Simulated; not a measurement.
# Simulated STM of Ni(111)-c(4x2)-Se, fcc site

Wanted: filled- and empty-state images of Ni(111)-c(4x2)-Se, fcc site.

Main program and level: unnamed code; plane-wave DFT, PBE-D3(BJ), built-in PAW, in the first sound run; inputs show where later runs differ.

## 1. The starting structure

The cell holds 17 atoms: 16 Ni and 1 Se. Its edges and angles: a = 4.978 Å, b = 4.311 Å, c = 25.128 Å, α = 90.0°, β = 90.0°, γ = 90.0°. Vacuum lies along c.

## 2. Relaxation

The structure is relaxed first, because levels and dipoles at a surface follow the positions of the outer atoms.

input.yaml reads:

```yaml
crystal:
  lattice:
    - [4.9780317396, 0.0, 0.0]
    - [0.0, 4.3111019473, 0.0]
    - [0.0, 0.0, 25.1282413328]
  atoms:
    - { symbol: Ni, position: [0.0, 0.0, 0.3382648188], spin: 0.7 }
    - { symbol: Ni, position: [0.25, 0.5, 0.3382648188], spin: 0.7 }
    - { symbol: Ni, position: [0.5, 0.0, 0.3382648188], spin: 0.7 }
    - { symbol: Ni, position: [0.75, 0.5, 0.3382648188], spin: 0.7 }
    - { symbol: Ni, position: [0.0, 0.66666667, 0.4191408705], spin: 0.7 }
    - { symbol: Ni, position: [0.25, 0.16666667, 0.4191408705], spin: 0.7 }
    - { symbol: Ni, position: [0.5, 0.66666667, 0.4191408705], spin: 0.7 }
    - { symbol: Ni, position: [0.75, 0.16666667, 0.4191408705], spin: 0.7 }
    - { symbol: Ni, position: [0.0, 0.33333333, 0.5000169223], spin: 0.7 }
    - { symbol: Ni, position: [0.25, 0.83333333, 0.5000169223], spin: 0.7 }
    - { symbol: Ni, position: [0.5, 0.33333333, 0.5000169223], spin: 0.7 }
    - { symbol: Ni, position: [0.75, 0.83333333, 0.5000169223], spin: 0.7 }
    - { symbol: Ni, position: [0.0, 0.0, 0.5808929741], spin: 0.7 }
    - { symbol: Ni, position: [0.25, 0.5, 0.5808929741], spin: 0.7 }
    - { symbol: Ni, position: [0.5, 0.0, 0.5808929741], spin: 0.7 }
    - { symbol: Ni, position: [0.75, 0.5, 0.5808929741], spin: 0.7 }
    - { symbol: Se, position: [0.25, 0.1666666667, 0.6617351812] }
magnetization:
  spin_polarized: true
kpoints:
  mp_grid: { grid: [6, 7, 1] }
hamiltonian:
  xc: pbe
  dispersion: d3bj
scf:
  occupations: { method: fermi_dirac, width: 0.1 }
  convergence: { dr2_threshold: 1.0e-08 }
efield:
  axis: 3
  dipole_correction: true
  ramp_position: 0.97
  ramp_width: 0.06
relax:
  f_tol: 0.015
  max_steps: 90
  constraints: [{ sites: [0, 1, 2, 3, 4, 5, 6, 7] }]
output:
  write_potential: true
  write_density: true
  volumetric_format: npy
```

Launch:

```
> dft run input.yaml --threads 8 --pin off --max-ram 12288MiB --backend cpu --events-out ev --progress --plain --runs-dir out
```

Numbers of over 12 decimals in the logs are rounded to 6 here.

The log of the run:

```text
Engine: dft, aarch64-unknown-linux-gnu
Pseudopotentials: kind: paw
Pseudopotential: Ni, paw, valence charge 18, recommended cutoff 420 eV (normal), Ni.paw
Pseudopotential: Se, paw, valence charge 16, recommended cutoff 420 eV (normal), Se.paw
Functional definition: PBE
  parameter kappa = 0.804
  parameter beta = 0.066725
  exchange = pbe_x(kappa = kappa, mu = beta*pi^2/3)
  correlation = pbe_c(beta = beta)
Crystal: 17 atoms, lattice volume = 539.272 Å³
Basis set: ecut = 420 eV, 10473 PW (Γ), exchange–correlation on 72×60×360 points (8 copies of the dense FFT grid, shifted against one another)
Bands: 190, of which v1, the nominal top of the filled ones, is band 152 counted from 1 (151 counted from 0)
Symmetry: 2 space group operations
k-points: 16 of 42 (time reversal used)
Non-local potential: Ni, projectors of the file, l = 0: 3, l = 1: 2, l = 2: 3, l = 3: 1
Non-local potential: Se, projectors of the file, l = 0: 2, l = 1: 2, l = 2: 3, l = 3: 1
PAW form: soft (Blöchl's): semilocal exchange-correlation on the pseudo side does not see the compensation charge
PAW one-centre angular grid: Ni, 590 points (default); XC on 64 Gauss nodes
PAW one-centre angular grid: Se, 590 points (default); XC on 64 Gauss nodes
Initial density: superposition of atomic densities (neutral atoms: chi_scale 0, normalization atom)
Starting moments: Σ|m| = 11.2 μB on 16 of 17 sites
Initial wavefunctions: pseudopotential atomic-orbital guess
Functional: x = pbe(κ = 0.804, μ = 0.219515), c = pbe(β = 0.066725)
SCF iter   1: F=—  HF=-98891.865286 eV  |F-HF|=—  |Δ(HF+E_count)|=         —  Δρ=2.53e-2 (↑1.24e-2 ↓2.53e-2)  dr2=2.41e1  dr2_m=7.18e-1  M=11.350 μB ∫|m|=11.978 μB  β_m=1.00  ethr=3.10e-3  p=-0.000 e·Å  D=-2.52e-7 V/Å  ΔV_dip=0.00 eV  dr2_dipole=3.11e0  V_vac-E_F(+/−)=7.11/7.11 eV  ⟨swp⟩=9.6  Hψ=30316  notcnv=0  defer=463
Mixer restart at iter 1: flushing history
efield: sawtooth ramp at fractional position 0.9700 (set: `efield.ramp_position`, or a place that a band, a saddle search or an elastic batch's reference lends), width 0.0600; the density the first Hamiltonian is built on has a dipole p = -0.000 e·Å; the dipole correction subtracts the counter field D = -2.52e-7 V/Å, which shifts the + side's vacuum level by +0.00 eV against the − side's; the planar-averaged density in the ramp window peaks in size at 4.0e-6 e/Å³
preconditioner: auto → LDOS  [metal: Δε(μ)=0.003 eV  Ē_g=7.409 eV  σ=0.100 eV  W_gap=0.01  n_scr=138 (ndim 8)  ℏωp=20.6 eV  f_vac=0.585  D(μ)=31.05/eV (n_scr^D=320)]
spin=Collinear: LDOS preconditioning applied to the charge; magnetization (m = ρ↑ − ρ↓) channel mixes plain (no charge-response kernel on spin).
SCF iter   2: F=—  HF=-98893.827266 eV  |F-HF|=—  |Δ(HF+E_count)|=    1.96e0  Δρ=1.65e-2 (↑1.65e-2 ↓1.29e-2)  dr2=5.40e0  dr2_m=3.83e-2  M=11.290 μB ∫|m|=12.444 μB  β_m=0.31  ethr=3.10e-3  p=0.011 e·Å  D=3.73e-3 V/Å  ΔV_dip=-0.09 eV  dr2_dipole=6.55e-1  V_vac-E_F(+/−)=6.26/6.36 eV  ⟨swp⟩=2.0  Hψ=9952  notcnv=0  defer=605
density mixer auto → msr1: a metal under ldos (density of states about μ 3.54 of a free-electron gas's, 138 screened modes)
SCF iter   3: F=—  HF=-98899.937191 eV  |F-HF|=—  |Δ(HF+E_count)|=    6.11e0  Δρ=6.10e-3 (↑6.10e-3 ↓5.59e-3)  dr2=1.00e0  dr2_m=2.21e-2  M=11.395 μB ∫|m|=12.626 μB  β_m=0.40  ethr=1.78e-3  p=0.011 e·Å  D=3.77e-3 V/Å  ΔV_dip=-0.09 eV  dr2_dipole=1.45e-1  V_vac-E_F(+/−)=5.82/5.92 eV  ⟨swp⟩=2.2  Hψ=9667  notcnv=0  defer=624
SCF iter   4: F=—  HF=-98905.358140 eV  |F-HF|=—  |Δ(HF+E_count)|=    5.42e0  Δρ=5.24e-3 (↑4.90e-3 ↓5.24e-3)  dr2=3.70e-1  dr2_m=1.20e-2  M=11.343 μB ∫|m|=12.817 μB  β_m=0.70  ethr=3.30e-4  p=0.017 e·Å  D=5.71e-3 V/Å  ΔV_dip=-0.14 eV  dr2_dipole=2.15e-2  V_vac-E_F(+/−)=5.31/5.45 eV  ⟨swp⟩=2.2  Hψ=9332  notcnv=0  defer=615
SCF iter   5: F=—  HF=-98907.315318 eV  |F-HF|=—  |Δ(HF+E_count)|=    1.96e0  Δρ=3.05e-3 (↑2.14e-3 ↓3.05e-3)  dr2=9.42e-2  dr2_m=5.76e-3  M=11.078 μB ∫|m|=12.638 μB  β_m=0.65  ethr=1.22e-4  p=-0.017 e·Å  D=-5.75e-3 V/Å  ΔV_dip=0.14 eV  dr2_dipole=9.15e-5  V_vac-E_F(+/−)=5.25/5.10 eV  ⟨swp⟩=2.5  Hψ=12507  notcnv=0  defer=630
SCF iter   6: F=—  HF=-98907.312605 eV  |F-HF|=—  |Δ(HF+E_count)|=         —  Δρ=3.38e-3 (↑1.34e-3 ↓3.38e-3)  dr2=4.68e-2  dr2_m=1.97e-2  M=10.812 μB ∫|m|=12.335 μB  β_m=0.65  ethr=3.10e-5  p=-0.009 e·Å  D=-2.92e-3 V/Å  ΔV_dip=0.07 eV  dr2_dipole=1.46e-3  V_vac-E_F(+/−)=5.26/5.18 eV  ⟨swp⟩=2.4  Hψ=10887  notcnv=0  defer=643
SCF iter   7: F=—  HF=-98907.315233 eV  |F-HF|=—  |Δ(HF+E_count)|=   2.63e-3  Δρ=1.62e-3 (↑1.11e-3 ↓1.62e-3)  dr2=1.95e-2  dr2_m=2.46e-3  M=10.800 μB ∫|m|=12.322 μB  β_m=0.67  ethr=1.54e-5  p=-0.017 e·Å  D=-5.72e-3 V/Å  ΔV_dip=0.14 eV  dr2_dipole=8.01e-4  V_vac-E_F(+/−)=5.24/5.10 eV  ⟨swp⟩=2.0  Hψ=9770  notcnv=0  defer=641
SCF iter   8: F=—  HF=-98907.316315 eV  |F-HF|=—  |Δ(HF+E_count)|=   1.08e-3  Δρ=1.49e-3 (↑1.12e-3 ↓1.49e-3)  dr2=2.29e-2  dr2_m=7.40e-4  M=10.787 μB ∫|m|=12.303 μB  β_m=0.53  ethr=6.41e-6  p=-0.014 e·Å  D=-4.76e-3 V/Å  ΔV_dip=0.12 eV  dr2_dipole=7.69e-4  V_vac-E_F(+/−)=5.23/5.11 eV  ⟨swp⟩=2.8  Hψ=11419  notcnv=0  defer=643
SCF iter   9: F=—  HF=-98907.311841 eV  |F-HF|=—  |Δ(HF+E_count)|=   4.47e-3  Δρ=3.57e-4 (↑1.03e-4 ↓3.57e-4)  dr2=6.24e-4  dr2_m=1.46e-4  M=10.777 μB ∫|m|=12.293 μB  β_m=0.52  ethr=6.41e-6  p=-0.016 e·Å  D=-5.40e-3 V/Å  ΔV_dip=0.14 eV  dr2_dipole=7.92e-6  V_vac-E_F(+/−)=5.22/5.09 eV  ⟨swp⟩=2.3  Hψ=10088  notcnv=0  defer=641
SCF iter  10: F=—  HF=-98907.311882 eV  |F-HF|=—  |Δ(HF+E_count)|=   4.13e-5  Δρ=7.72e-5 (↑6.71e-5 ↓7.72e-5)  dr2=4.32e-5  dr2_m=1.21e-5  M=10.773 μB ∫|m|=12.290 μB  β_m=0.57  ethr=2.05e-7  p=-0.017 e·Å  D=-5.72e-3 V/Å  ΔV_dip=0.14 eV  dr2_dipole=8.08e-7  V_vac-E_F(+/−)=5.22/5.07 eV  ⟨swp⟩=2.8  Hψ=11097  notcnv=0  defer=642
SCF iter  11: F=—  HF=-98907.311897 eV  |F-HF|=—  |Δ(HF+E_count)|=   1.51e-5  Δρ=4.29e-5 (↑3.26e-5 ↓4.29e-5)  dr2=1.15e-5  dr2_m=4.35e-6  M=10.773 μB ∫|m|=12.291 μB  β_m=0.60  ethr=1.42e-8  p=-0.017 e·Å  D=-5.80e-3 V/Å  ΔV_dip=0.15 eV  dr2_dipole=1.01e-6  V_vac-E_F(+/−)=5.22/5.07 eV  ⟨swp⟩=2.2  Hψ=10566  notcnv=0  defer=641
SCF iter  12: F=—  HF=-98907.311900 eV  |F-HF|=—  |Δ(HF+E_count)|=   2.94e-6  Δρ=2.07e-5 (↑1.83e-5 ↓2.07e-5)  dr2=1.53e-6  dr2_m=1.37e-6  M=10.774 μB ∫|m|=12.292 μB  β_m=0.64  ethr=3.77e-9  p=-0.017 e·Å  D=-5.86e-3 V/Å  ΔV_dip=0.15 eV  dr2_dipole=1.19e-7  V_vac-E_F(+/−)=5.22/5.07 eV  ⟨swp⟩=3.1  Hψ=12028  notcnv=0  defer=641
[...]
SCF iter   6: F=—  HF=-98907.777455 eV  |F-HF|=—  |Δ(HF+E_count)|=   1.06e-6  Δρ=4.34e-6 (↑4.20e-6 ↓4.34e-6)  dr2=7.09e-8  dr2_m=6.45e-8  M=10.112 μB ∫|m|=11.513 μB  β_m=0.60  ethr=2.16e-10  p=0.016 e·Å  D=5.34e-3 V/Å  ΔV_dip=-0.13 eV  dr2_dipole=4.90e-12  V_vac-E_F(+/−)=4.93/5.06 eV  ⟨swp⟩=2.7  Hψ=10698  notcnv=0  defer=662
SCF iter   7: F=—  HF=-98907.777455 eV  |F-HF|=—  |Δ(HF+E_count)|=   3.25e-7  Δρ=2.12e-6 (↑2.12e-6 ↓2.10e-6)  dr2=4.30e-8  dr2_m=7.90e-9  M=10.112 μB ∫|m|=11.514 μB  β_m=0.55  ethr=2.33e-11  p=0.016 e·Å  D=5.34e-3 V/Å  ΔV_dip=-0.13 eV  dr2_dipole=2.22e-10  V_vac-E_F(+/−)=4.93/5.06 eV  ⟨swp⟩=2.3  Hψ=11222  notcnv=0  defer=662
SCF iter   8: F=—  HF=-98907.777455 eV  |F-HF|=—  |Δ(HF+E_count)|=   1.81e-8  Δρ=1.21e-6 (↑1.21e-6 ↓1.15e-6)  dr2=1.23e-8  dr2_m=4.03e-9  M=10.112 μB ∫|m|=11.514 μB  β_m=0.61  ethr=1.41e-11  p=0.016 e·Å  D=5.34e-3 V/Å  ΔV_dip=-0.13 eV  dr2_dipole=1.56e-9  V_vac-E_F(+/−)=4.93/5.06 eV  ⟨swp⟩=2.1  Hψ=9299  notcnv=0  defer=662
SCF iter   9: F=—  HF=-98907.777455 eV  |F-HF|=—  |Δ(HF+E_count)|=   2.29e-8  Δρ=9.03e-7 (↑9.03e-7 ↓6.26e-7)  dr2=2.91e-9  dr2_m=1.79e-9  M=10.112 μB ∫|m|=11.514 μB  β_m=0.67  ethr=4.04e-12  p=0.016 e·Å  D=5.34e-3 V/Å  ΔV_dip=-0.13 eV  dr2_dipole=1.03e-10  V_vac-E_F(+/−)=4.93/5.06 eV  ⟨swp⟩=2.7  Hψ=11664  notcnv=0  defer=662
SCF iter  10: F=—  HF=-98907.777455 eV  |F-HF|=—  |Δ(HF+E_count)|=   2.26e-8  Δρ=5.18e-7 (↑4.09e-7 ↓5.18e-7)  dr2=2.23e-9  dr2_m=4.88e-10  M=10.112 μB ∫|m|=11.514 μB  β_m=0.65  ethr=1.00e-12  p=0.016 e·Å  D=5.34e-3 V/Å  ΔV_dip=-0.13 eV  dr2_dipole=1.88e-10  V_vac-E_F(+/−)=4.93/5.06 eV  ⟨swp⟩=2.4  Hψ=11653  notcnv=0  defer=662
SCF iter  11: F=-98907.777455 eV  HF=-98907.777455 eV  |F-HF|=1.51e-9  |Δ(HF+E_count)|=   4.39e-9  Δρ=3.98e-7 (↑2.07e-7 ↓3.98e-7)  dr2=1.39e-9  dr2_m=1.44e-10  M=10.112 μB ∫|m|=11.514 μB  ethr=1.00e-12  p=0.016 e·Å  D=5.34e-3 V/Å  ΔV_dip=-0.13 eV  dr2_dipole=1.55e-11  V_vac-E_F(+/−)=4.93/5.06 eV  ⟨swp⟩=6.0  Hψ=37458  notcnv=0
SCF 6 converged in 11 iterations: F = -98907.777455 eV  dr2 = 1.39e-9
relax step   6: F+E_penalty+E_count = -98907.77745506 eV  Δ(F+E_penalty+E_count) = -2.699e-4 eV  max|allowed force component| = 3.360e-3 eV/Å  Δτ_max = 0.0138 Å  (11 SCF iters, accepted)
NSCF: frozen V_eff on 16 k-points
the band table was solved once a step of the walk had ended and its energy, with any forces and stress, was formed, with the checks that follow a solve (30031 applications of the Hamiltonian). They found nothing against the state; the energy, forces and stress were not computed again (output.eigenvalues in the input reference)
WARN: The output density's exchange-correlation potential varies sharply where the density is thin. Do not read a vacuum level from v_tot or v_xc, or from such a field of the output density. On a cell that repeats whose density bears no net charge and no dipole along the vacuum's axis use v_es (v_loc + v_h of the components); under efield.dipole_correction with no amplitude use v_es + v_field, which holds any externa [...]
SCF converged after 11 iterations
Magnetization: 10.1120 μB (157.0560 up, 146.9440 down)
Absolute magnetization: 11.5210 μB (∫|ρ↑−ρ↓|, with the PAW one-centre terms)
Spin contamination: 0.1441 ħ² per cell (⟨S²⟩ above its minimum at these occupations)
Per-site moments (μB) at R_I (Å): [(0.709080, 1.026719), (0.741469, 1.026719), (0.709080, 1.026719), (0.699830, 1.026719), (0.709798, 1.012521), (0.726072, 1.014488), (0.709798, 1.012521), (0.720044, 1.012496), (0.690558, 1.013389), (0.637276, 1.014488), (0.690558, 1.013389), (0.595851, 1.009099), (0.509304, 0.936015), (0.490587, 0.940590), (0.509304, 0.936015), (0.747587, 1.008726), (0.054744, 0.936015)]
Free energy (F): -98907.777455 eV
Harris-Foulkes:  -98907.777455 eV  (|F-HF|=1.51e-9)
Internal energy: -98906.865296 eV  (E = F + TS)
E sigma→0 (E₀):  -98907.321376 eV
Entropy (-TS):   -0.912159 eV (-53.656 meV/atom)
Fermi energy:    3.109244 eV
Dipole field:    D = 0.005342 V/Å  (p = 0.015919 e·Å, saw-weighted, corrected)
Work function:   Φ+ = 4.9291 eV   Φ− = 5.0633 eV
Levels:          The Fermi level and band energies are counted from a zero that moves with the ramp; work functions are not
--- Per-component energies (eV) ---
  E_band       = -9326.624989
  E_kinetic    = 4628.083090
  E_local      = -775674.754546  (includes V_loc(G=0)·N_el)
  E_nonlocal   = 9590.581930
  E_hartree    = 381086.248197
  E_xc         = -1453.166885
  E_vxc        = -1836.895584  (∫ρ·V_xc dr)
  E_paw        = -27999.516271  (= ΣΔE_a)
  E_vpaw       = -8207.431489  (= ΣTr[D̂ρ^β])
  E_aug_tail   = 0.008137  (compensation charges beyond the density's cutoff)
  E_efield     = 0.000043  (sawtooth field / dipole correction)
  E_vefield    = 1.283381  (∫n·V_field dr)
  E_ewald      = 310921.646703
  E_disp       = -5.995693  (pairwise vdW)
  E_smearing   = -0.912159  (= −TS)
  E_closure    = -0.000000  (closes the sum)
  Σ components = -98907.777455   (vs F -98907.777455, Δ=0.00e0)
--- Forces (eV/Å), atoms counted from 1 ---
  atom   1  Ni     0.00258901    -0.00131493     0.22234216
  atom   2  Ni     0.00000000    -0.00592905     0.20136841
  atom   3  Ni    -0.00258901    -0.00131493     0.22234216
  atom   4  Ni     0.00000000     0.00396709     0.21087835
  atom   5  Ni     0.05158102    -0.01009599    -0.24160358
  atom   6  Ni     0.00000000     0.04585512    -0.21505941
  atom   7  Ni    -0.05158102    -0.01009599    -0.24160358
  atom   8  Ni     0.00000000    -0.01991519    -0.15808398
  atom   9  Ni     0.00311520     0.00184056    -0.00166388
  atom  10  Ni     0.00000000    -0.00106564    -0.00335962
  atom  11  Ni    -0.00311520     0.00184056    -0.00166388
  atom  12  Ni     0.00000000    -0.00128112     0.00313373
  atom  13  Ni    -0.00136318     0.00006313     0.00176338
  atom  14  Ni     0.00000000    -0.00267556     0.00050604
  atom  15  Ni     0.00136318     0.00006313     0.00176338
  atom  16  Ni     0.00000000     0.00081145    -0.00164841
  atom  17  Se     0.00000000    -0.00075056     0.00058156
  max |Σ_I F_I| component: 7.13e-6 eV/Å
--- Band table (eV; the first three rows and the last of 32) ---
  k-point 0 ↑: bands = [... 148 lower, 2.4942, 2.5457, 2.5617, 2.5759, 2.6755, 2.6942, 2.7880, 2.9987, ... 34 higher]
  k-point 1 ↑: bands = [... 148 lower, 2.5058, 2.5120, 2.5599, 2.5936, 2.6088, 2.6190, 2.7258, 3.0000, ... 34 higher]
  k-point 2 ↑: bands = [... 148 lower, 2.4034, 2.4675, 2.4824, 2.5082, 2.5285, 2.5549, 2.5563, 2.7971, ... 34 higher]
  k-point 15 ↓: bands = [... 148 lower, 3.1372, 3.1756, 3.2031, 3.2130, 3.2821, 3.2937, 3.3620, 3.3866, ... 34 higher]
--- Relaxed structure (6 steps of the walk, 6 accepted, 0 SCFs on fresh bases) ---
  F+E_penalty+E_count = -98907.77745506 eV   max|allowed force component| = 3.360e-3 eV/Å
  atoms:
    - { symbol: Ni, position: [0.0, 0.0, 0.338265] }
    - { symbol: Ni, position: [0.25, 0.5, 0.338265] }
    - { symbol: Ni, position: [0.5, 0.0, 0.338265] }
    - { symbol: Ni, position: [0.750000, 0.5, 0.338265] }
    - { symbol: Ni, position: [0.0, 0.66666667, 0.419141] }
    - { symbol: Ni, position: [0.25, 0.16666667, 0.419141] }
    - { symbol: Ni, position: [0.5, 0.66666667, 0.419141] }
    - { symbol: Ni, position: [0.750000, 0.16666667, 0.419141] }
    - { symbol: Ni, position: [0.000189915, 0.334113, 0.498629] }
    - { symbol: Ni, position: [0.25, 0.833382, 0.498573] }
    - { symbol: Ni, position: [0.499810, 0.334113, 0.498629] }
    - { symbol: Ni, position: [0.750000, 0.833349, 0.498332] }
    - { symbol: Ni, position: [-0.00752771, -0.00374487, 0.578264] }
    - { symbol: Ni, position: [0.25, 0.507710, 0.579650] }
    - { symbol: Ni, position: [0.507528, -0.00374487, 0.578264] }
    - { symbol: Ni, position: [0.750000, 0.502947, 0.577767] }
    - { symbol: Se, position: [0.25, 0.156570, 0.647511] }
```

Elapsed: 10 min, on 8 threads of Arm Neoverse V1, shared host; peak memory 5 GiB.

Relaxation path:

```
step  energy less that of the first step (eV)  largest force component (eV/Å)
   1                                   0.0000                          2.5837
   2                                  -0.3681                          1.2198
   3                                  -0.4563                          0.3438
   4                                  -0.4645                          0.0615
   5                                  -0.4653                          0.0210
   6                                  -0.4656                          0.0034
```

The run keeps the 2 symmetry operations that it works with, so distortions that break them were not tested.

The atoms that moved most (Å):

```
atom      dx      dy      dz  length
Se17   0.000  -0.044  -0.357   0.360
Ni16   0.000   0.013  -0.079   0.080
Ni15   0.037  -0.016  -0.066   0.078
Ni13  -0.037  -0.016  -0.066   0.078
Ni14   0.000   0.033  -0.031   0.046
Ni12   0.000   0.000  -0.042   0.042
Ni10   0.000   0.000  -0.036   0.036
 Ni9   0.001   0.003  -0.035   0.035
```

Numbers from this step:

* energy at zero smearing: -98907.3214 eV
* total moment: 10.11 μB
* work function, upper face: 4.929 eV
* work function, lower face: 5.063 eV
* dipole along the normal: 0.01592 e·Å
* step between the vacuum levels: -0.1342 eV

Site moment by atom:

```
atom  site moment (μB)
 Ni1             0.709
 Ni2             0.741
 Ni3             0.709
 Ni4             0.700
 Ni5             0.710
 Ni6             0.726
 Ni7             0.710
 Ni8             0.720
 Ni9             0.691
Ni10             0.637
Ni11             0.691
Ni12             0.596
Ni13             0.509
Ni14             0.491
Ni15             0.509
Ni16             0.748
Se17             0.055
```

The relaxation took 6 steps and lowered the energy by 0.47 eV; the largest force on the free atoms ends at 0.0034 eV/Å.

The work function of the upper face is 4.93 eV.

[end of part 1 of 4]

[Logs are printed without paths, hosts, clocks, repeated set-up lines and the standing remarks that a program may print on its own settings, such as how far it seeks lower states.]

[Hosts, paths, dates, database ids (printed as entryN), source tags and the programs' standing remarks are cut or masked in the printed files.]
